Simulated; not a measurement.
## KCl (001) on ZrN(001): work function and capacitance

Aim: how a film of KCl (001) changes the work function of ZrN(001), and how thick it looks to a field.

Main program and level: unnamed code; plane-wave DFT, LDA, built-in PAW.

Most raw output is cut from this account.

## 1. The starting structure

The cell holds 16 atoms: 8 Zr and 8 N. Cell: a = 4.448 Å, b = 4.448 Å, c = 25.033 Å, α = 90.0°, β = 90.0°, γ = 90.0°. Vacuum lies along c.

As a file:

```xyz
16
Lattice="4.4477 0.0000 0.0000 0.0000 4.4477 0.0000 0.0000 0.0000 25.0330" Properties=species:S:1:pos:R:3
Zr    0.0000    2.2239    9.0000
Zr    2.2239    0.0000    9.0000
N     0.0000    0.0000    9.0000
N     2.2239    2.2239    9.0000
Zr    0.0000    0.0000   11.3443
Zr    2.2239    2.2239   11.3443
N     0.0000    2.2239   11.3443
N     2.2239    0.0000   11.3443
Zr    0.0000    2.2239   13.6887
Zr    2.2239    0.0000   13.6887
N     0.0000    0.0000   13.6887
N     2.2239    2.2239   13.6887
Zr    0.0000    0.0000   16.0330
Zr    2.2239    2.2239   16.0330
N     0.0000    2.2239   16.0330
N     2.2239    0.0000   16.0330
```

## 2. The bare metal

The metal alone, strained to the film's lattice, gives the work function from which the change is counted. The dipole correction removes the false field that a one-sided slab makes across the periodic vacuum, so each face gets a flat vacuum level of its own.

Contents of input.yaml:

```yaml
crystal:
  lattice:
    - [4.44770165, 0.0, 0.0]
    - [0.0, 4.44770165, 0.0]
    - [0.0, 0.0, 25.0329997486]
  atoms:
    - { symbol: Zr, position: [0.0, 0.5, 0.35952543] }
    - { symbol: Zr, position: [0.5, 0.0, 0.35952543] }
    - { symbol: "N", position: [0.0, 0.0, 0.35952543] }
    - { symbol: "N", position: [0.5, 0.5, 0.35952543] }
    - { symbol: Zr, position: [0.0, 0.0, 0.4531751433] }
    - { symbol: Zr, position: [0.5, 0.5, 0.4531751433] }
    - { symbol: "N", position: [0.0, 0.5, 0.4531751433] }
    - { symbol: "N", position: [0.5, 0.0, 0.4531751433] }
    - { symbol: Zr, position: [0.0, 0.5, 0.5468248567] }
    - { symbol: Zr, position: [0.5, 0.0, 0.5468248567] }
    - { symbol: "N", position: [0.0, 0.0, 0.5468248567] }
    - { symbol: "N", position: [0.5, 0.5, 0.5468248567] }
    - { symbol: Zr, position: [0.0, 0.0, 0.64047457] }
    - { symbol: Zr, position: [0.5, 0.5, 0.64047457] }
    - { symbol: "N", position: [0.0, 0.5, 0.64047457] }
    - { symbol: "N", position: [0.5, 0.0, 0.64047457] }
kpoints:
  mp_grid: { grid: [8, 8, 1] }
hamiltonian:
  xc: lda
scf:
  occupations: { method: fermi_dirac, width: 0.1 }
  convergence: { dr2_threshold: 1.0e-09 }
efield:
  axis: 3
  dipole_correction: true
  ramp_position: 0.97
  ramp_width: 0.06
relax:
  f_tol: 0.01
  max_steps: 90
  constraints: [{ sites: [0, 1, 2, 3, 4, 5, 6, 7] }]
output:
  write_potential: true
  write_density: true
  volumetric_format: npy
```

The run is started by

```console
dft run input.yaml --threads 4 --pin off --max-ram 12288MiB --backend cpu --events-out ev --progress --plain --runs-dir out
```

Run time: 76 s. Hardware: 4 threads of Arm Neoverse V2, shared host; peak memory 1.3 GiB; 5 min of CPU time.

Step by step:

| step | energy less that of the first step (eV) | largest force component (eV/Å) |
| --- | --- | --- |
| 1 | 0.0000 | 1.6819 |
| 2 | -0.3124 | 0.5095 |
| 3 | -0.3481 | 0.1018 |
| 4 | -0.3489 | 0.0322 |
| 5 | -0.3491 | 0.0069 |

The run keeps the 16 symmetry operations that it works with, so distortions that break them were not tested.

The atoms that moved most (Å):

```csv
atom,dx,dy,dz,length
Zr13,0.000,0.000,-0.225,0.225
Zr14,0.000,0.000,-0.225,0.225
N15,0.000,0.000,-0.081,0.081
N16,0.000,0.000,-0.081,0.081
Zr9,0.000,0.000,-0.066,0.066
Zr10,0.000,0.000,-0.066,0.066
N11,0.000,0.000,-0.057,0.057
N12,0.000,0.000,-0.057,0.057
```

The relaxed structure:

```xyz
16
Lattice="4.4477 0.0000 0.0000 0.0000 4.4477 0.0000 0.0000 0.0000 25.0330" Properties=species:S:1:pos:R:3
Zr    0.0000    2.2239    9.0000
Zr    2.2239    0.0000    9.0000
N     0.0000    0.0000    9.0000
N     2.2239    2.2239    9.0000
Zr    0.0000    0.0000   11.3443
Zr    2.2239    2.2239   11.3443
N     0.0000    2.2239   11.3443
N     2.2239    0.0000   11.3443
Zr    0.0000    2.2239   13.6230
Zr    2.2239    0.0000   13.6230
N     0.0000    0.0000   13.6321
N     2.2239    2.2239   13.6321
Zr    0.0000    0.0000   15.8082
Zr    2.2239    2.2239   15.8082
N     0.0000    2.2239   15.9522
N     2.2239    0.0000   15.9522
```

This step gave:

```yaml
energy_at_zero_smearing: -35637.7403 eV
work_function_upper_face: 2.686 eV
work_function_lower_face: 3.089 eV
dipole_along_the_normal: 0.04409 e·Å
step_between_the_vacuum_levels: -0.4033 eV
```

Running mean over 2.344 and then 3.145 Å of the planar mean; the ramp of the sawtooth is left out. The electron's electrostatic potential energy less the Fermi level by z:

```csv
z (Å),electron's electrostatic potential energy less the Fermi level (eV)
4,3.07
5,2.97
6,2.30
7,-0.906
8,-5.46
9,-9.70
10,-11.7
11,-12.0
12,-12.2
13,-12.4
14,-12.5
15,-12.1
16,-9.45
17,-4.77
18,-0.348
19,2.26
20,2.64
21,2.68
```

The relaxation took 5 steps and lowered the energy by 0.35 eV; the largest force on the free atoms ends at 0.0069 eV/Å.

The work function of the upper face is 2.69 eV.

## 3. Film on the metal, relaxed, 18 atoms, units 1

System of this step: 1 unit of KCl (001) on ZrN(001). The cell holds 18 atoms: 8 Zr, 8 N, 1 K and 1 Cl. Cell: a = 4.448 Å, b = 4.448 Å, c = 27.941 Å, α = 90.0°, β = 90.0°, γ = 90.0°. Regions: metal, 16 atoms (8 Zr and 8 N); film, 2 atoms (1 K and 1 Cl). Vacuum lies along c.

The structure is relaxed first, because levels and dipoles at a surface follow the positions of the outer atoms.

input.yaml, the sections that differ from step 2:

```yaml
crystal:
  lattice:
    - [4.44770165, 0.0, 0.0]
    - [0.0, 4.44770165, 0.0]
    - [0.0, 0.0, 27.9414997486]
  atoms:
    - { symbol: Zr, position: [0.0, 0.5, 0.3221015365] }
    - { symbol: Zr, position: [0.5, 0.0, 0.3221015365] }
    - { symbol: "N", position: [0.0, 0.0, 0.3221015365] }
    - { symbol: "N", position: [0.5, 0.5, 0.3221015365] }
    - { symbol: Zr, position: [0.0, 0.0, 0.4060030189] }
    - { symbol: Zr, position: [0.5, 0.5, 0.4060030189] }
    - { symbol: "N", position: [0.0, 0.5, 0.4060030189] }
    - { symbol: "N", position: [0.5, 0.0, 0.4060030189] }
    - { symbol: Zr, position: [0.0, 0.5, 0.4899045013] }
    - { symbol: Zr, position: [0.5, 0.0, 0.4899045013] }
    - { symbol: "N", position: [0.0, 0.0, 0.4899045013] }
    - { symbol: "N", position: [0.5, 0.5, 0.4899045013] }
    - { symbol: Zr, position: [0.0, 0.0, 0.5738059837] }
    - { symbol: Zr, position: [0.5, 0.5, 0.5738059837] }
    - { symbol: "N", position: [0.0, 0.5, 0.5738059837] }
    - { symbol: "N", position: [0.5, 0.0, 0.5738059837] }
    - { symbol: K, position: [0.5, 0.5, 0.6778984635] }
    - { symbol: Cl, position: [0.0, 0.0, 0.6778984635] }
# kpoints, hamiltonian, scf, efield, relax, output: as in step 2
```

The job ended after 2.1 min (4 threads; peak memory 1.6 GiB; 8.5 min of CPU time).

Step by step:

```
step  energy less that of the first step (eV)  largest force component (eV/Å)
   1                                   0.0000                          3.2872
   2                                  -0.4078                          0.3089
   3                                  -0.4859                          0.1390
   4                                  -0.4906                          0.0489
   5                                  -0.4928                          0.0224
   6                                  -0.4929                          0.0093
```

The run keeps the 8 symmetry operations that it works with, so distortions that break them were not tested.

The atoms that moved most (Å):

| atom | dx | dy | dz | length |
| --- | --- | --- | --- | --- |
| Zr14 | 0.000 | 0.000 | -0.274 | 0.274 |
| Cl18 | 0.000 | 0.000 | -0.213 | 0.213 |
| Zr13 | 0.000 | 0.000 | -0.126 | 0.126 |
| K17 | 0.000 | 0.000 | 0.099 | 0.099 |
| N15 | 0.000 | 0.000 | -0.094 | 0.094 |
| N16 | 0.000 | 0.000 | -0.094 | 0.094 |
| N12 | 0.000 | 0.000 | -0.078 | 0.078 |
| Zr9 | 0.000 | 0.000 | -0.062 | 0.062 |

Final coordinates:

```xyz
18
Lattice="4.4477 0.0000 0.0000 0.0000 4.4477 0.0000 0.0000 0.0000 27.9415" Properties=species:S:1:pos:R:3
Zr    0.0000    2.2239    9.0000
Zr    2.2239    0.0000    9.0000
N     0.0000    0.0000    9.0000
N     2.2239    2.2239    9.0000
Zr    0.0000    0.0000   11.3443
Zr    2.2239    2.2239   11.3443
N     0.0000    2.2239   11.3443
N     2.2239    0.0000   11.3443
Zr    0.0000    2.2239   13.6271
Zr    2.2239    0.0000   13.6271
N     0.0000    0.0000   13.6549
N     2.2239    2.2239   13.6108
Zr    0.0000    0.0000   15.9075
Zr    2.2239    2.2239   15.7593
N     0.0000    2.2239   15.9386
N     2.2239    0.0000   15.9386
K     2.2239    2.2239   19.0407
Cl    0.0000    0.0000   18.7283
```

This step gave:

```
energy at zero smearing        : -38181.9113 eV
work function, upper face      : 1.846 eV
work function, lower face      : 3.045 eV
dipole along the normal        : 0.1311 e·Å
step between the vacuum levels : -1.199 eV
```

Running mean over 2.344 and then 3.145 Å of the planar mean; the ramp of the sawtooth is left out. Table of electron's electrostatic potential energy less the Fermi level by z:

| z (Å) | electron's electrostatic potential energy less the Fermi level (eV) |
| --- | --- |
| 4 | 3.02 |
| 5 | 2.93 |
| 6 | 2.26 |
| 7 | -0.933 |
| 8 | -5.48 |
| 9 | -9.71 |
| 10 | -11.7 |
| 11 | -12.0 |
| 12 | -12.2 |
| 13 | -12.3 |
| 14 | -12.5 |
| 15 | -12.0 |
| 16 | -9.79 |
| 17 | -6.77 |
| 18 | -4.54 |
| 19 | -3.05 |
| 20 | -1.71 |
| 21 | 0.197 |
| 22 | 1.48 |
| 23 | 1.76 |
| 24 | 1.82 |

The relaxation took 6 steps and lowered the energy by 0.49 eV; the largest force on the free atoms ends at 0.0093 eV/Å.

The work function is now 1.85 eV, -0.84 eV from the bare metal.

## 4. Single point, 18 atoms, units 1, field 0.1 V/Å

A sawtooth potential applies the field, turning back in the middle of the vacuum. With the dipole correction the typed value is the field outside the slab. The induced dipole is small, so the SCF threshold is tight.

Contents of input.yaml:

```yaml
crystal:
  lattice:
    - [4.44770165, 0.0, 0.0]
    - [0.0, 4.44770165, 0.0]
    - [0.0, 0.0, 27.9414997486]
  atoms:
    - { symbol: Zr, position: [0.0, 0.5, 0.3221015365] }
    - { symbol: Zr, position: [0.5, 0.0, 0.3221015365] }
    - { symbol: "N", position: [0.0, 0.0, 0.3221015365] }
    - { symbol: "N", position: [0.5, 0.5, 0.3221015365] }
    - { symbol: Zr, position: [0.0, 0.0, 0.4060030189] }
    - { symbol: Zr, position: [0.5, 0.5, 0.4060030189] }
    - { symbol: "N", position: [0.0, 0.5, 0.4060030189] }
    - { symbol: "N", position: [0.5, 0.0, 0.4060030189] }
    - { symbol: Zr, position: [0.0, 0.5, 0.4877008615] }
    - { symbol: Zr, position: [0.5, 0.0, 0.4877008615] }
    - { symbol: "N", position: [0.0, 0.0, 0.4886959595] }
    - { symbol: "N", position: [0.5, 0.5, 0.4871161927] }
    - { symbol: Zr, position: [0.0, 0.0, 0.5693141692] }
    - { symbol: Zr, position: [0.5, 0.5, 0.5640105428] }
    - { symbol: "N", position: [0.0, 0.5, 0.5704278423] }
    - { symbol: "N", position: [0.5, 0.0, 0.5704278423] }
    - { symbol: K, position: [0.5, 0.5, 0.6814470705] }
    - { symbol: Cl, position: [0.0, 0.0, 0.6702678713] }
kpoints:
  mp_grid: { grid: [8, 8, 1] }
hamiltonian:
  xc: lda
scf:
  occupations: { method: fermi_dirac, width: 0.1 }
  convergence: { dr2_threshold: 1.0e-10 }
efield:
  axis: 3
  dipole_correction: true
  ramp_position: 0.97
  ramp_width: 0.06
  amplitude: 0.1
output:
  write_potential: true
  write_density: true
  volumetric_format: npy
```

Wall time 83 s (4 threads); peak memory 1.8 GiB.

Numbers from this step:

| Property | Result |
| --- | --- |
| energy at zero smearing | -38181.9338 eV |
| dipole along the normal | 0.3104 e·Å |

The dipole is 0.310 e·Å.

## 5. Atoms held, 18 atoms, units 1, field -0.1 V/Å

Changes to input.yaml since step 4:

```diff
@@ -36,3 +36,3 @@
   ramp_width: 0.06
-  amplitude: 0.1
+  amplitude: -0.1
 output:
```

Wall time 94 s (4 threads); peak memory 1.8 GiB.

This step gave:

| Quantity | Value |
| --- | --- |
| energy at zero smearing | -38181.9071 eV |
| dipole along the normal | -0.05183 e·Å |

The dipole is -0.0518 e·Å.

(Continued in part 2 of 3.)

[Logs are printed without paths, hosts, clocks, repeated set-up lines and the standing remarks that a program may print on its own settings, such as how far it seeks lower states.]

[Hosts, paths, dates, database ids (printed as entryN), source tags and the programs' standing remarks are cut or masked in the printed files.]

[Maps of the electrostatic potential energy from the program leave out the sawtooth potential of an applied field or a dipole correction, so their vacuum need not be flat; planar profiles and work functions include it.]
